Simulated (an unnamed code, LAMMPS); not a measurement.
# A ladder of settings on ionic liquid MMIM+ FSI- with water at 350 K (131 atoms), part 2 of 4

Aim: see how far forces, energy, pressure and gap of ionic liquid MMIM+ FSI- with water at 350 K (131 atoms) move when the settings change, and what each change costs. A setting counts as converged where the r.m.s. difference of forces stays under 1 % of the r.m.s. force.

unnamed code; Kohn-Sham DFT, PBE+D4, PAW (set soft_2), plane waves.

The cell: 25 C, 15 N, 49 H, 10 S, 22 O and 10 F. The network of contacts between molecules at the start is that of the classical potential that made the cell. The density was typed from a rule of thumb and may lie off the real one at this temperature. Only the Γ point is sampled, in a cell whose shortest periodic width is 12 Å.

So far. Step 4 (Dispersion D3(BJ)+ATM): Forces differ from the reference by 22 meV/Å r.m.s., 2.0 % of their size; the pressure by +0.16 GPa.

### Step 5. JTH PAW set (1500 eV)

Another set of potentials is tried, to see how much of the result hangs on them. Both sets freeze the same number of core electrons. Besides, the cutoff goes from 420 to 1500 eV.

This step: Kohn-Sham DFT, PBE+D4, PAW (jth set), plane waves (unnamed code).

input.yaml reads:

```yaml
crystal:
  lattice:
    - [11.68592, 0.0, 0.0]
    - [0.0, 11.68592, 0.0]
    - [0.0, 0.0, 11.68592]
  atoms:
    [... the 131 atom lines of step 3 ...]
kpoints:
  mp_grid: { grid: [1, 1, 1] }
hamiltonian:
  xc: pbe
  dispersion: d4
  pseudopotentials: { kind: paw, source: jth }
scf:
  occupations: { method: fixed }
output:
  forces: true
  stress: true
  populations: true
  dos:
    method: { smearing: { sigma: 0.08 } }
    de: 0.1
    projected: { site_lists: { C: [C], F: [F], H: [H], "N": ["N"], O: [O] } }
  eigenvalues: true
```

Started as:

```console
> dft run input.yaml --threads 8 --pin off --max-ram 15872MiB --backend cpu --events-out ev --progress --plain --runs-dir out
```

Output:

```text
Warning: <dir> the checks of this C dataset prove no rule for summing its radial tables, as where they were carried onto another mesh than they were made on, and Gregory's rule is taken, under which a leading mesh point left out moves its sums only by what lay on the interval it spanned. [...]
Warning: <dir> the checks of this N dataset prove no rule for summing its radial tables, as where they were carried onto another mesh than they were made on, and Gregory's rule is taken, under which a leading mesh point left out moves its sums only by what lay on the interval it spanned. [...]
Warning: <dir> the checks of this H dataset prove no rule for summing its radial tables, as where they were carried onto another mesh than they were made on, and Gregory's rule is taken, under which a leading mesh point left out moves its sums only by what lay on the interval it spanned. [...]
Warning: <dir> the checks of this S dataset prove no rule for summing its radial tables, as where they were carried onto another mesh than they were made on, and Gregory's rule is taken, under which a leading mesh point left out moves its sums only by what lay on the interval it spanned. [...]
Warning: <dir> the checks of this O dataset prove no rule for summing its radial tables, as where they were carried onto another mesh than they were made on, and Gregory's rule is taken, under which a leading mesh point left out moves its sums only by what lay on the interval it spanned. [...]
Warning: <dir> the checks of this F dataset prove no rule for summing its radial tables, as where they were carried onto another mesh than they were made on, and Gregory's rule is taken, under which a leading mesh point left out moves its sums only by what lay on the interval it spanned. [...]
[...]
Crystal: 131 atoms, lattice volume = 1595.838 Å³
Basis set: ecut = 1500 eV, 210481 PW (Γ), exchange–correlation on 432×432×432 points (8 copies of the dense FFT grid, shifted against one another)
Bands: 374, of which v1, the nominal top of the filled ones, is band 243 counted from 1 (242 counted from 0)
Symmetry: 1 space group operations
[...]
k-points: 1
[...]
SCF iter   1: F=—  HF=-42473.338604 eV  |F-HF|=—  |Δ(HF+E_count)|=         —  Δρ=1.36e-1  dr2=2.87e2  ethr=3.10e-3  ⟨swp⟩=8.0  Hψ=4041  notcnv=0  defer=127
[...]
SCF iter  12: F=—  HF=-42383.712075 eV  |F-HF|=—  |Δ(HF+E_count)|=   3.25e-7  Δρ=8.80e-6  dr2=1.15e-6  ethr=8.83e-10  ⟨swp⟩=2.0  Hψ=729  notcnv=0  defer=129
SCF iter  13: F=-42383.712075 eV  HF=-42383.712075 eV  |F-HF|=5.23e-9  |Δ(HF+E_count)|=   1.79e-7  Δρ=2.29e-6  dr2=8.54e-8  ethr=2.06e-11  ⟨swp⟩=47.0  Hψ=5229  notcnv=0
SCF 1 converged in 13 iterations: F = -42383.712075 eV  dr2 = 8.54e-8
[...]
SCF converged after 13 iterations
Free energy (F): -42383.712075 eV
[...]
Internal energy: -42383.712075 eV  (E = F + TS)
E sigma→0 (E₀):  -42383.712075 eV
Fermi energy:    0.685459 eV
[...]
Σ components = -42383.712075   (vs F -42383.712075, Δ=0.00e0)
--- Forces (eV/Å), atoms counted from 1 ---
  atom   1  C      1.45182537    -1.82206565     0.91388712
  atom   2  N     -0.50659038     0.96320830    -0.59897498
  atom   3  C     -1.46894419     0.85494122     0.92992701
  atom   4  C      0.10049193    -0.55254251    -1.03186785
[...]
atom 131  H     -1.34144227    -0.50065775     0.73992397
  max |Σ_I F_I| component: 3.90e-5 eV/Å
--- Stress (GPa, compression-positive) ---
        0.779805      -0.003470       0.258214
       -0.003470       1.737134      -1.521397
        0.258214      -1.521397       1.961571
  P = ⅓ Tr σ = 1.4928 GPa (14.928 kbar)
--- Band table (eV) ---
[...]
--- Löwdin populations: 131 sites ---
  site symbol       q [e]
     0      C      4.3394
     1      N      4.9304
     2      C      4.0488
[...]
130      H      0.6232
  spilling = 0.018480 (of n_electrons = 486.000000)
```

The job ended after 1.9 min (8 threads of Intel Xeon Platinum 8259CL at 2.50GHz (Skylake/Cascade Lake), shared host; peak memory 12 GiB).

The program notes that it cut back its work space to fit the memory limit. Further notices: radial quadrature taken.

Keys that differ from the reference: hamiltonian.pseudopotentials.kind = "paw" and hamiltonian.pseudopotentials.source = "jth".

Forces differ from the reference by 49 meV/Å r.m.s., 4.4 % of their size; the pressure by -0.12 GPa. It took 1.9 min and 13 cycles; the reference's time can't be set against it, since the two runs asked for unlike analyses.

### Step 6. Support functions high

The cell is solved in localised support functions. Besides, the program derives a nominal cutoff of 795 eV for this run, against the reference's 420.

This step: Kohn-Sham DFT, PBE+D4, PAW (set soft_2), localised support functions (high) (unnamed code).

Changes to input.yaml since step 5:

```diff
@@ -12,5 +12,6 @@
   dispersion: d4
-  pseudopotentials: { kind: paw, source: jth }
 scf:
   occupations: { method: fixed }
+  eigensolver: { kind: { support_functions: { accuracy: high } } }
+  max_iter: 150
 output:
```

Output:

```text
Warning: scf.eigensolver.kind.support_functions: disabling space-group detection — the functions' gradient is summed over unrotated k-points, so no spatial operation reduces the k-mesh or symmetrises the density; time reversal is kept, so that k and −k are solved as one point where they differ and the mesh holds both, and exact exchange and, on two spinor components, a DFT+U term hold to it where the run has them: [...]
Warning: basis.ecutwfc = 795 eV, auto-derived: no grid that the accuracy of the support functions lays serves the files at the lower one that their records recommend; a deck with other species or settings can derive another value
settings of this run that can trade accuracy for cost: scf.eigensolver.kind.support_functions [...]
[...]
Crystal: 131 atoms, lattice volume = 1595.838 Å³
Basis set: ecut = 795 eV, 80989 PW (Γ), exchange–correlation on 250×250×250 points (8 copies of the dense FFT grid, shifted against one another)
Bands: 292, of which v1, the nominal top of the filled ones, is band 243 counted from 1 (242 counted from 0)
Symmetry: 1 space group operations
k-points: 1
[...]
SCF iter   1: F=—  HF=-42398.966875 eV  |F-HF|=—  |Δ(HF+E_count)|=         —  Δρ=1.20e-1  dr2=2.38e2  ethr=1.00e-1
[...]
SCF iter  20: F=—  HF=-42385.384529 eV  |F-HF|=—  |Δ(HF+E_count)|=   4.34e-4  Δρ=8.99e-7  dr2=1.57e-8  ethr=9.35e-12  κ⁻¹=1.4e-4(r=7)
SCF iter  21: F=-42385.384780 eV  HF=-42385.384780 eV  |F-HF|=2.22e-9  |Δ(HF+E_count)|=   2.51e-4  Δρ=5.66e-7  dr2=7.11e-9  ethr=3.23e-12
SCF 1 converged in 21 iterations: F = -42385.387428 eV  dr2 = 7.11e-9
[...]
output.dos: on the support functions the solved levels are converged up to 5.845 eV from the Fermi level, so that the curves end at 5.360 eV, below the run's highest bands: a larger scf.n_extra_bands or scf.max_iter (beside forces or a stress its default or more) can extend them
SCF converged after 21 iterations
Stability not checked: this state was not tested for a lower state beside it, because the mixer in use, unlike msr1, does not test its closes by its own steps (another_mixer; see scf.mixing.algorithm and scf.lower_state_search)
Free energy (F): -42385.387428 eV
[...]
Internal energy: -42385.387428 eV  (E = F + TS)
E sigma→0 (E₀):  -42385.387428 eV
Fermi energy:    0.681065 eV
[...]
Σ components = -42385.387428   (vs F -42385.387428, Δ=0.00e0)
--- Forces (eV/Å), atoms counted from 1 ---
  atom   1  C      1.46205192    -1.83461199     0.86559139
  atom   2  N     -0.49830626     0.95551399    -0.60309922
  atom   3  C     -1.44264264     0.84433042     0.93655654
  atom   4  C      0.12148175    -0.55647659    -1.01049050
[...]
atom 131  H     -1.39603926    -0.52853071     0.79246274
  max |Σ_I F_I| component: 4.33e-4 eV/Å
--- Stress (GPa, compression-positive) ---
        0.858574       0.024824       0.237667
        0.024825       1.795000      -1.444717
        0.237666      -1.444718       2.114203
  P = ⅓ Tr σ = 1.5893 GPa (15.893 kbar)
--- Band table (eV) ---
[...]
--- Löwdin populations: 131 sites ---
  site symbol       q [e]
     0      C      4.3512
     1      N      4.9255
     2      C      4.0560
[...]
130      H      0.6238
  spilling = 0.018008 (of n_electrons = 486.000000)
[...]
```

The job ended after 7.3 min (8 threads; peak memory 14 GiB).

The program notes that the band table was not solved further than the SCF left it, no search for missed states was made and it switched symmetry off.

Keys that differ from the reference: support_functions.accuracy = "high" and scf.max_iter = 150.

Forces differ from the reference by 4.8 meV/Å r.m.s., 0.44 % of their size, within a tolerance of 1 %; the energy by -4.7 meV/atom and the pressure by -0.025 GPa. It took 7.3 min and 21 cycles; the reference's time can't be set against it, since the two runs asked for unlike analyses.

(Part 2 of 4 ends here.)

[Logs are printed without paths, hosts, clocks, repeated set-up lines and the standing remarks that a program may print on its own settings, such as how far it seeks lower states.]

[Hosts, paths, dates, database ids (printed as entryN), source tags and the programs' standing remarks are cut or masked in the printed files.]
